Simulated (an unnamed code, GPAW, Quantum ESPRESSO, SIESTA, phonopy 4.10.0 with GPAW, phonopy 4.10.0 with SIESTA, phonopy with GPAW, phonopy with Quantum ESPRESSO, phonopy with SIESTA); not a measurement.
# Li3HSe (Pm-3m): modes at Γ in several programs, part 2 of 3

Is this structure of Li3HSe (Pm-3m) stable at the zone centre, and do the programs agree?

Quantum ESPRESSO 7.5; DFT LDA, scalar-relativistic, plane waves, JTH PAW pseudopotentials (first level; the others are named where they enter).

So far, highest optical zone-centre mode (no LO-TO term) (cm⁻¹): step 5 (from forces to phonons, Quantum ESPRESSO LDA (own cell)) 568.

### Step 7. Forces on displaced atoms, GPAW LDA (own cell)

Level of this step: DFT LDA, scalar-relativistic, plane waves, GPAW PAW setups (GPAW).

File forces.py:

```python
import os
import numpy as np
from ase.io import read, write
from gpaw import GPAW, PW, FermiDirac
from glob import glob
from ase.parallel import parprint, world

def calculator(label):
    return GPAW(mode=PW(650), xc='LDA', kpts={'size': (6, 6, 6), 'gamma': True}, occupations=FermiDirac(0.01),
                convergence={'forces': 1e-4, 'density': 1e-7}, maxiter=200, txt=label + '.txt')

forces = []
for name in sorted(glob('POSCAR-*')):
    atoms = read(name, format='vasp')
    atoms.calc = calculator(name.replace('POSCAR', 'disp'))
    forces.append(atoms.get_forces())
    parprint(name, 'energy', round(atoms.get_potential_energy(), 6), 'eV  largest force', round(float(abs(forces[-1]).max()), 5), 'eV/A', flush=True)
if world.rank == 0:
    np.save('forces.npy', np.array(forces))
```

File POSCAR:

```
H  Se Li
 1.0000000000000000
     4.7034424999999995    0.0000000000000000    0.0000000000000000
     0.0000000000000000    4.7034424999999995    0.0000000000000000
     0.0000000000000000    0.0000000000000000    4.7034424999999995
 H   Se  Li 
   1   1   3
Direct
  0.0000000000000000  0.0000000000000000  0.0000000000000000
  0.5000000000000000  0.5000000000000000  0.5000000000000000
  0.5000000000000000  0.5000000000000000  0.0000000000000000
  0.5000000000000000  0.0000000000000000  0.5000000000000000
  0.0000000000000000  0.5000000000000000  0.5000000000000000
```

File displace.py:

```python
import phonopy
from phonopy.interface.calculator import read_crystal_structure, write_supercells_with_displacements

cell, info = read_crystal_structure('POSCAR', interface_mode='vasp')
ph = phonopy.Phonopy(cell, supercell_matrix=[1, 1, 1], primitive_matrix='P')
ph.generate_displacements(distance=0.01)
write_supercells_with_displacements('vasp', ph.supercell, ph.supercells_with_displacements)
ph.save('phonopy_disp.yaml')
print(len(ph.supercells_with_displacements), 'displaced supercells of', len(ph.supercell), 'atoms')
```

Command:

```bash
$ python displace.py
$ mpirun -n 4 gpaw python forces.py
```

The program printed:

```text
POSCAR-001 energy -16.191491 eV  largest force 0.00739 eV/A
POSCAR-002 energy -16.19111 eV  largest force 0.07315 eV/A
POSCAR-003 energy -16.191297 eV  largest force 0.05389 eV/A
```

Numbers from this step:

```
net force left over, by displaced cell : 0, 0, 0 eV/Å
```

The largest force components lie between 0.0074 and 0.073 eV/Å. The forces are taken at 650 eV, well under the cutoff of the relaxation, so they carry a larger basis error.

### Step 8. From forces to phonons, GPAW LDA (own cell)

File phonons.py:

```python
import numpy as np
import phonopy

ph = phonopy.load('phonopy_disp.yaml', produce_fc=False, is_nac=False)
f = np.load('forces.npy')
ph.forces = f - f.mean(axis=1, keepdims=True)
ph.produce_force_constants()
ph.symmetrize_force_constants()
ph.run_qpoints([[0, 0, 0]])
print('THz', np.round(ph.qpoints.frequencies[0], 3))
ph.set_irreps([0, 0, 0], degeneracy_tolerance=0.05)
ph.show_irreps()
```

Command:

```bash
$ python phonons.py
```

The program printed:

```text
THz [-11.494 -11.494 -11.494  -4.247  -4.247  -4.247   0.      0.      0.
   6.626   6.626   6.626  16.998  16.998  16.998]

-------------------------------
  Irreducible representations
-------------------------------
q-point: [0. 0. 0.]
Point group: m-3m
Point group at q-point: m-3m

Original rotation matrices:

     1         2         3         4         5         6
 --------  --------  --------  --------  --------  --------
  1  0  0  -1  0  0   0 -1  0   0  1  0  -1  0  0   1  0  0
  0  1  0   0 -1  0   1  0  0  -1  0  0   0 -1  0   0  1  0
  0  0  1   0  0 -1   0  0  1   0  0 -1   0  0  1   0  0 -1

     7         8         9        10        11        12
 --------  --------  --------  --------  --------  --------
  0  1  0   0 -1  0   1  0  0  -1  0  0   0 -1  0   0  1  0
 -1  0  0   1  0  0   0 -1  0   0  1  0  -1  0  0   1  0  0
  0  0  1   0  0 -1   0  0 -1   0  0  1   0  0 -1   0  0  1

    13        14        15        16        17        18
 --------  --------  --------  --------  --------  --------
 -1  0  0   1  0  0   0  1  0   0 -1  0   0  0  1   0  0 -1
  0  1  0   0 -1  0   1  0  0  -1  0  0   1  0  0  -1  0  0
  0  0 -1   0  0  1   0  0 -1   0  0  1   0  1  0   0 -1  0

    19        20        21        22        23        24
 --------  --------  --------  --------  --------  --------
  0  0  1   0  0 -1   0  0  1   0  0 -1   0  0  1   0  0 -1
  0 -1  0   0  1  0  -1  0  0   1  0  0   0  1  0   0 -1  0
  1  0  0  -1  0  0   0 -1  0   0  1  0  -1  0  0   1  0  0

    25        26        27        28        29        30
 --------  --------  --------  --------  --------  --------
  0  0 -1   0  0  1   0  0 -1   0  0  1   0  0 -1   0  0  1
  1  0  0  -1  0  0   0 -1  0   0  1  0  -1  0  0   1  0  0
  0 -1  0   0  1  0  -1  0  0   1  0  0   0  1  0   0 -1  0

    31        32        33        34        35        36
 --------  --------  --------  --------  --------  --------
  0  0 -1   0  0  1   0  1  0   0 -1  0   1  0  0  -1  0  0
[...]
37        38        39        40        41        42
 --------  --------  --------  --------  --------  --------
[...]
43        44        45        46        47        48
 --------  --------  --------  --------  --------  --------
[...]
Transformation matrix:

 1.000  0.000  0.000
 0.000  1.000  0.000
 0.000  0.000  1.000

Rotation matrices after transformation matrix:

     E         i        C4        S4       C4^2       sgh
 --------  --------  --------  --------  --------  --------
[...]
C4        S4       C4^2       sgh       C2        sgd
 --------  --------  --------  --------  --------  --------
[...]
C4^2       sgh       C2        sgd       C3        S6
 --------  --------  --------  --------  --------  --------
[...]
C2        sgd       C3        S6        C4        S4
 --------  --------  --------  --------  --------  --------
[...]
C3        S6        C2        sgd       C3        S6
 --------  --------  --------  --------  --------  --------
[...]
C4        S4        C3        S6        C4        S4
 --------  --------  --------  --------  --------  --------
[...]
0  1  0   0 -1  0   0  0  1   0  0 -1   0  0  1   0  0 -1
  1  0  0  -1  0  0   1  0  0  -1  0  0   0 -1  0   0  1  0

    C3        S6        C2        sgd       C3        S6
 --------  --------  --------  --------  --------  --------
  0 -1  0   0  1  0  -1  0  0   1  0  0   0 -1  0   0  1  0
  0  0  1   0  0 -1   0  0  1   0  0 -1   0  0 -1   0  0  1
 -1  0  0   1  0  0   0  1  0   0 -1  0   1  0  0  -1  0  0

    C2        sgd       C3        S6        C4        S4
 --------  --------  --------  --------  --------  --------
 -1  0  0   1  0  0   0  1  0   0 -1  0   1  0  0  -1  0  0
  0  0 -1   0  0  1   0  0 -1   0  0  1   0  0 -1   0  0  1
  0 -1  0   0  1  0  -1  0  0   1  0  0   0  1  0   0 -1  0

Character table:

  1 ( -11.494): T1u
    ( 3,   0.0) ( 3, 180.0) ( 1,   0.0) ( 1, 180.0) ( 1, 180.0) ( 1,   0.0)
    ( 1,   0.0) ( 1, 180.0) ( 1, 180.0) ( 1,   0.0) ( 1, 180.0) ( 1,   0.0)
    ( 1, 180.0) ( 1,   0.0) ( 1, 180.0) ( 1,   0.0) ( 0,   0.0) ( 0,   0.0)
    ( 1, 180.0) ( 1,   0.0) ( 0,   0.0) ( 0,   0.0) ( 1,   0.0) ( 1, 180.0)
    ( 0,   0.0) ( 0,   0.0) ( 1, 180.0) ( 1,   0.0) ( 0,   0.0) ( 0,   0.0)
    ( 1,   0.0) ( 1, 180.0) ( 0,   0.0) ( 0,   0.0) ( 1,   0.0) ( 1, 180.0)
    ( 0,   0.0) ( 0,   0.0) ( 1, 180.0) ( 1,   0.0) ( 0,   0.0) ( 0,   0.0)
    ( 1, 180.0) ( 1,   0.0) ( 0,   0.0) ( 0,   0.0) ( 1,   0.0) ( 1, 180.0)

  4 (  -4.247): T2u
    ( 3,   0.0) ( 3, 180.0) ( 1, 180.0) ( 1,   0.0) ( 1, 180.0) ( 1,   0.0)
    ( 1, 180.0) ( 1,   0.0) ( 1, 180.0) ( 1,   0.0) ( 1,   0.0) ( 1, 180.0)
    ( 1, 180.0) ( 1,   0.0) ( 1,   0.0) ( 1, 180.0) ( 0,   0.0) ( 0,   0.0)
    ( 1,   0.0) ( 1, 180.0) ( 0,   0.0) ( 0,   0.0) ( 1, 180.0) ( 1,   0.0)
    ( 0,   0.0) ( 0,   0.0) ( 1,   0.0) ( 1, 180.0) ( 0,   0.0) ( 0,   0.0)
    ( 1, 180.0) ( 1,   0.0) ( 0,   0.0) ( 0,   0.0) ( 1, 180.0) ( 1,   0.0)
    ( 0,   0.0) ( 0,   0.0) ( 1,   0.0) ( 1, 180.0) ( 0,   0.0) ( 0,   0.0)
    ( 1,   0.0) ( 1, 180.0) ( 0,   0.0) ( 0,   0.0) ( 1, 180.0) ( 1,   0.0)

  7 (  -0.000): T1u
[...]
10 (   6.626): T1u
[...]
13 (  16.998): T1u
    ( 3,   0.0) ( 3, 180.0) ( 1,   0.0) ( 1, 180.0) ( 1, 180.0) ( 1,   0.0)
    ( 1,   0.0) ( 1, 180.0) ( 1, 180.0) ( 1,   0.0) ( 1, 180.0) ( 1,   0.0)
    ( 1, 180.0) ( 1,   0.0) ( 1, 180.0) ( 1,   0.0) ( 0,   0.0) ( 0,   0.0)
    ( 1, 180.0) ( 1,   0.0) ( 0,   0.0) ( 0,   0.0) ( 1,   0.0) ( 1, 180.0)
    ( 0,   0.0) ( 0,   0.0) ( 1, 180.0) ( 1,   0.0) ( 0,   0.0) ( 0,   0.0)
    ( 1,   0.0) ( 1, 180.0) ( 0,   0.0) ( 0,   0.0) ( 1,   0.0) ( 1, 180.0)
    ( 0,   0.0) ( 0,   0.0) ( 1, 180.0) ( 1,   0.0) ( 0,   0.0) ( 0,   0.0)
    ( 1, 180.0) ( 1,   0.0) ( 0,   0.0) ( 0,   0.0) ( 1,   0.0) ( 1, 180.0)
```

Worked out from the results:

```yaml
highest_optical_zone_centre_mode_no_lo_to_term: 567.0 cm⁻¹
lowest_optical_zone_centre_mode: -383.4 cm⁻¹
```

No LO-TO term; unit eigenvectors of the mass-weighted matrix. The modes at Γ (shares of kinetic energy by element, %) (negative means imaginary):

```csv
mode,frequency (cm⁻¹),symmetry,H %,Se %,Li %
1,-383.4,T1u,67,2,31
2,-383.4,T1u,67,2,31
3,-383.4,T1u,67,2,31
4,-141.7,T2u,0,0,100
5,-141.7,T2u,0,0,100
6,-141.7,T2u,0,0,100
7,0.0,T1u,1,78,21
8,0.0,T1u,1,78,21
9,0.0,T1u,1,78,21
10,221.0,T1u,32,13,55
11,221.0,T1u,32,13,55
12,221.0,T1u,32,13,55
13,567.0,T1u,0,7,93
14,567.0,T1u,0,7,93
15,567.0,T1u,0,7,93
```

The highest optical mode goes from 568.1 cm⁻¹ in the first level to 567.0 cm⁻¹, in a cell 1.0 % larger.

### Step 9. The two compared: Quantum ESPRESSO LDA JTH PAW 50 (own cell) and GPAW LDA 650 (own cell)

Modes are matched by rank at each shared wavevector, so modes of unlike symmetry can be paired where their order differs.

Numbers from this step:

| Item | Value |
| --- | --- |
| root-mean-square difference | 1.22 cm⁻¹ |
| largest difference | 1.97 cm⁻¹ |

Mode numbers are those of the first run; the acoustic modes at Γ are left out. Frequencies side by side, by row:

```
q (reciprocal lattice)  mode  Quantum ESPRESSO LDA JTH PAW 50 (own cell) (cm⁻¹)  GPAW LDA 650 (own cell) (cm⁻¹)
                 0 0 0     1                                             -385.4                          -383.4
                 0 0 0     2                                             -385.4                          -383.4
                 0 0 0     3                                             -385.4                          -383.4
                 0 0 0     4                                             -142.1                          -141.7
                 0 0 0     5                                             -142.1                          -141.7
                 0 0 0     6                                             -142.1                          -141.7
                 0 0 0    10                                              221.8                             221
                 0 0 0    11                                              221.8                             221
                 0 0 0    12                                              221.8                             221
                 0 0 0    13                                              568.1                             567
                 0 0 0    14                                              568.1                             567
                 0 0 0    15                                              568.1                             567
```

The largest difference on the solved modes is 1.97 cm⁻¹, 0.35 % of the first level's highest frequency.

### Step 10. Displaced cells, SIESTA LDA TZP

Strictly confined atomic orbitals (TZP) keep the basis small; forces then carry an error of the basis and a ripple from the real-space grid.

This step: DFT LDA, numerical atomic orbitals (TZP), PseudoDojo norm-conserving pseudopotentials converted to PSML (SIESTA 5.4.2).

File forces.py:

```python
import os
import numpy as np
from ase.io import read, write
from ase.units import Rydberg
from ase.calculators.siesta import Siesta
from ase.calculators.siesta.parameters import Species
from glob import glob

def calculator(label):
    return Siesta(label='siesta', directory=label, command='mpirun -n 4 siesta < PREFIX.fdf > PREFIX.out', xc='PW92', basis_set='TZP',
                  energy_shift=0.002 * Rydberg, mesh_cutoff=800 * Rydberg, spin='non-polarized', pseudo_path=os.path.abspath('pseudo'), symlink_pseudos=True,
                  species=[Species(symbol=e, basis_set='TZP', pseudopotential=e + '.psml') for e in ['H', 'Se', 'Li']],
                  fdf_arguments={'kgrid.MonkhorstPack': ['6 0 0 0.0', '0 6 0 0.0', '0 0 6 0.0'], 'SCF.DM.Tolerance': 1e-6, 'MaxSCFIterations': 200, 'SCF.MustConverge': True,
                                 'ElectronicTemperature': '0.01 eV', 'SCF.Mixer.Weight': 0.2, 'SCF.Mixer.History': 8, 'Diag.ParallelOverK': True, 'PAO.Polarization.NonPerturbative': True,
                                 'Grid.CellSampling': ['0.5 0.5 0.0', '0.5 0.0 0.5', '0.0 0.5 0.5']})

forces = []
for name in sorted(glob('POSCAR-*')):
    atoms = read(name, format='vasp')
    atoms.calc = calculator(name.replace('POSCAR', 'disp'))
    forces.append(atoms.get_forces())
    print(name, 'energy', round(atoms.get_potential_energy(), 6), 'eV  largest force', round(float(abs(forces[-1]).max()), 5), 'eV/A', flush=True)
np.save('forces.npy', np.array(forces))
```

File POSCAR:

```
H  Se Li
 1.0000000000000000
     4.6875827999999995    0.0000000000000000    0.0000000000000000
     0.0000000000000000    4.6875827999999995    0.0000000000000000
     0.0000000000000000    0.0000000000000000    4.6875827999999995
 H   Se  Li 
   1   1   3
Direct
  0.0000000000000000  0.0000000000000000  0.0000000000000000
  0.5000000000000000  0.5000000000000000  0.5000000000000000
  0.5000000000000000  0.5000000000000000  0.0000000000000000
  0.5000000000000000  0.0000000000000000  0.5000000000000000
  0.0000000000000000  0.5000000000000000  0.5000000000000000
```

displace.py is that of step 7.

Command:

```bash
$ python displace.py
$ python forces.py
```

The program printed:

```text
POSCAR-001 energy -3895.975413 eV  largest force 0.00794 eV/A
POSCAR-002 energy -3895.97501 eV  largest force 0.079 eV/A
POSCAR-003 energy -3895.975202 eV  largest force 0.05997 eV/A
```

Numbers from this step:

```yaml
net_force_left_over_by_displaced_cell: 5.00e-4, 8.00e-5, 4.00e-5 eV/Å
```

The largest force components lie between 0.0079 and 0.079 eV/Å.

### Step 11. From forces to phonons, SIESTA LDA TZP

phonons.py is that of step 8.

Command:

```bash
$ python phonons.py
```

The program printed:

```text
THz [-10.695 -10.695 -10.695  -4.06   -4.06   -4.06   -0.      0.      0.
   7.504   7.504   7.504  17.932  17.932  17.932]

-------------------------------
  Irreducible representations
-------------------------------
q-point: [0. 0. 0.]
Point group: m-3m
Point group at q-point: m-3m

Original rotation matrices:

     1         2         3         4         5         6
 --------  --------  --------  --------  --------  --------
  1  0  0  -1  0  0   0 -1  0   0  1  0  -1  0  0   1  0  0
  0  1  0   0 -1  0   1  0  0  -1  0  0   0 -1  0   0  1  0
  0  0  1   0  0 -1   0  0  1   0  0 -1   0  0  1   0  0 -1

     7         8         9        10        11        12
 --------  --------  --------  --------  --------  --------
[...]
13        14        15        16        17        18
 --------  --------  --------  --------  --------  --------
[...]
37        38        39        40        41        42
[...]
43        44        45        46        47        48
[...]
Transformation matrix:

 1.000  0.000  0.000
[...]
C2        sgd       C3        S6        C4        S4
[...]
C3        S6        C2        sgd       C3        S6
[...]
C4        S4        C3        S6        C4        S4
[...]
C3        S6        C2        sgd       C3        S6
 --------  --------  --------  --------  --------  --------
[...]
C2        sgd       C3        S6        C4        S4
 --------  --------  --------  --------  --------  --------
[...]
0  0 -1   0  0  1   0  0 -1   0  0  1   0  0 -1   0  0  1
  0 -1  0   0  1  0  -1  0  0   1  0  0   0  1  0   0 -1  0

Character table:

  1 ( -10.695): T1u
    ( 3,   0.0) ( 3, 180.0) ( 1,   0.0) ( 1, 180.0) ( 1, 180.0) ( 1,   0.0)
    ( 1,   0.0) ( 1, 180.0) ( 1, 180.0) ( 1,   0.0) ( 1, 180.0) ( 1,   0.0)
    ( 1, 180.0) ( 1,   0.0) ( 1, 180.0) ( 1,   0.0) ( 0,   0.0) ( 0,   0.0)
[...]
4 (  -4.060): T2u
[...]
7 (  -0.000): T1u
[...]
10 (   7.504): T1u
[...]
13 (  17.932): T1u
[...]
( 0,   0.0) ( 0,   0.0) ( 1, 180.0) ( 1,   0.0) ( 0,   0.0) ( 0,   0.0)
    ( 1, 180.0) ( 1,   0.0) ( 0,   0.0) ( 0,   0.0) ( 1,   0.0) ( 1, 180.0)
```

Worked out from the results:

```yaml
highest_optical_zone_centre_mode_no_lo_to_term: 598.1 cm⁻¹
lowest_optical_zone_centre_mode: -356.7 cm⁻¹
```

No LO-TO term; unit eigenvectors of the mass-weighted matrix. Modes at Γ, with each element's share of the kinetic energy (negative means imaginary):

| mode | frequency (cm⁻¹) | symmetry | H % | Se % | Li % |
| --- | --- | --- | --- | --- | --- |
| 1 | -356.7 | T1u | 61 | 2 | 37 |
| 2 | -356.7 | T1u | 61 | 2 | 37 |
| 3 | -356.7 | T1u | 61 | 2 | 37 |
| 4 | -135.4 | T2u | 0 | 0 | 100 |
| 5 | -135.4 | T2u | 0 | 0 | 100 |
| 6 | -135.4 | T2u | 0 | 0 | 100 |
| 7 | 0.0 | T1u | 1 | 78 | 21 |
| 8 | 0.0 | T1u | 1 | 78 | 21 |
| 9 | 0.0 | T1u | 1 | 78 | 21 |
| 10 | 250.3 | T1u | 38 | 13 | 49 |
| 11 | 250.3 | T1u | 38 | 13 | 49 |
| 12 | 250.3 | T1u | 38 | 13 | 49 |
| 13 | 598.1 | T1u | 0 | 6 | 94 |
| 14 | 598.1 | T1u | 0 | 6 | 94 |
| 15 | 598.1 | T1u | 0 | 6 | 94 |

Displacements in mode 3 (-356.7 cm⁻¹), the largest set to 1:
```
H1   1.00  0.14  0.38
Se2  0.02  0.00  0.01
Li3 -0.21 -0.03  0.01
Li4 -0.21  0.00 -0.08
Li5  0.02 -0.03 -0.08
```

Displacements in mode 12 (250.3 cm⁻¹), the largest set to 1:
```
H1   0.26  0.07  1.00
Se2 -0.02  0.00 -0.07
Li3  0.08  0.02  0.00
Li4  0.08  0.00  0.31
Li5  0.00  0.02  0.31
```

The highest optical mode goes from 568 cm⁻¹ in the first level to 598 cm⁻¹ in the same cell.

### Step 12. The two compared: Quantum ESPRESSO LDA JTH PAW 50 (own cell) and SIESTA LDA TZP

Numbers from this step:

| Quantity | Value |
| --- | --- |
| root-mean-square difference | 25.4 cm⁻¹ |
| largest difference | 30.03 cm⁻¹ |

Optical modes, paired by symmetry label. Frequencies side by side, by row:

```
q (reciprocal lattice)  mode  Quantum ESPRESSO LDA JTH PAW 50 (own cell) (cm⁻¹)  SIESTA LDA TZP (cm⁻¹)
                 0 0 0     1                                             -385.4                 -356.7
                 0 0 0     2                                             -385.4                 -356.7
                 0 0 0     3                                             -385.4                 -356.7
                 0 0 0     4                                             -142.1                 -135.4
                 0 0 0     5                                             -142.1                 -135.4
                 0 0 0     6                                             -142.1                 -135.4
                 0 0 0    10                                              221.8                  250.3
                 0 0 0    11                                              221.8                  250.3
                 0 0 0    12                                              221.8                  250.3
                 0 0 0    13                                              568.1                  598.1
                 0 0 0    14                                              568.1                  598.1
                 0 0 0    15                                              568.1                  598.1
```

The largest difference on the solved modes is 30.0 cm⁻¹, 5.3 % of the first level's highest frequency, on a mode that goes from 568 to 598 cm⁻¹.

### Step 13. Displaced cells, GPAW LDA szp(dzp)

Atomic orbitals (szp(dzp)) on a grid make a smaller and less complete basis than plane waves.

This step: DFT LDA, scalar-relativistic, numerical atomic orbitals (szp(dzp)), GPAW PAW setups (GPAW 26.7.0).

File forces.py:

```python
import os
import numpy as np
from ase.io import read, write
from gpaw import GPAW, FermiDirac
from glob import glob
from ase.parallel import parprint, world

def calculator(label):
    return GPAW(mode='lcao', basis='szp(dzp)', h=0.14, xc='LDA', kpts={'size': (6, 6, 6), 'gamma': True},
                occupations=FermiDirac(0.01), convergence={'density': 1e-7}, maxiter=200, txt=label + '.txt')

forces = []
for name in sorted(glob('POSCAR-*')):
    atoms = read(name, format='vasp')
    atoms.calc = calculator(name.replace('POSCAR', 'disp'))
    forces.append(atoms.get_forces())
    parprint(name, 'energy', round(atoms.get_potential_energy(), 6), 'eV  largest force', round(float(abs(forces[-1]).max()), 5), 'eV/A', flush=True)
if world.rank == 0:
    np.save('forces.npy', np.array(forces))
```

POSCAR is that of step 10.

displace.py is that of step 10.

Command:

```bash
$ python displace.py
$ mpirun -n 4 gpaw python forces.py
```

The program printed:

```text
POSCAR-001 energy -15.240886 eV  largest force 0.00944 eV/A
POSCAR-002 energy -15.240424 eV  largest force 0.09212 eV/A
POSCAR-003 energy -15.240654 eV  largest force 0.06847 eV/A
```

Worked out from the results:

```
net force left over, by displaced cell : 0.00445, 0.00425, 5.60e-4 eV/Å
```

The largest force components lie between 0.0094 and 0.092 eV/Å. The forces don't sum to zero: up to 0.0044 eV/Å is left over, a ripple of the grid that the frequencies inherit.

(Continued in part 3 of 3.)

[Host names and launcher messages were left out of these logs when they were recorded.]

[Logs are printed without paths, hosts, clocks, repeated set-up lines and the standing remarks that a program may print on its own settings, such as how far it seeks lower states.]

[Hosts, paths, dates, database ids (printed as entryN), source tags and the programs' standing remarks are cut or masked in the printed files.]
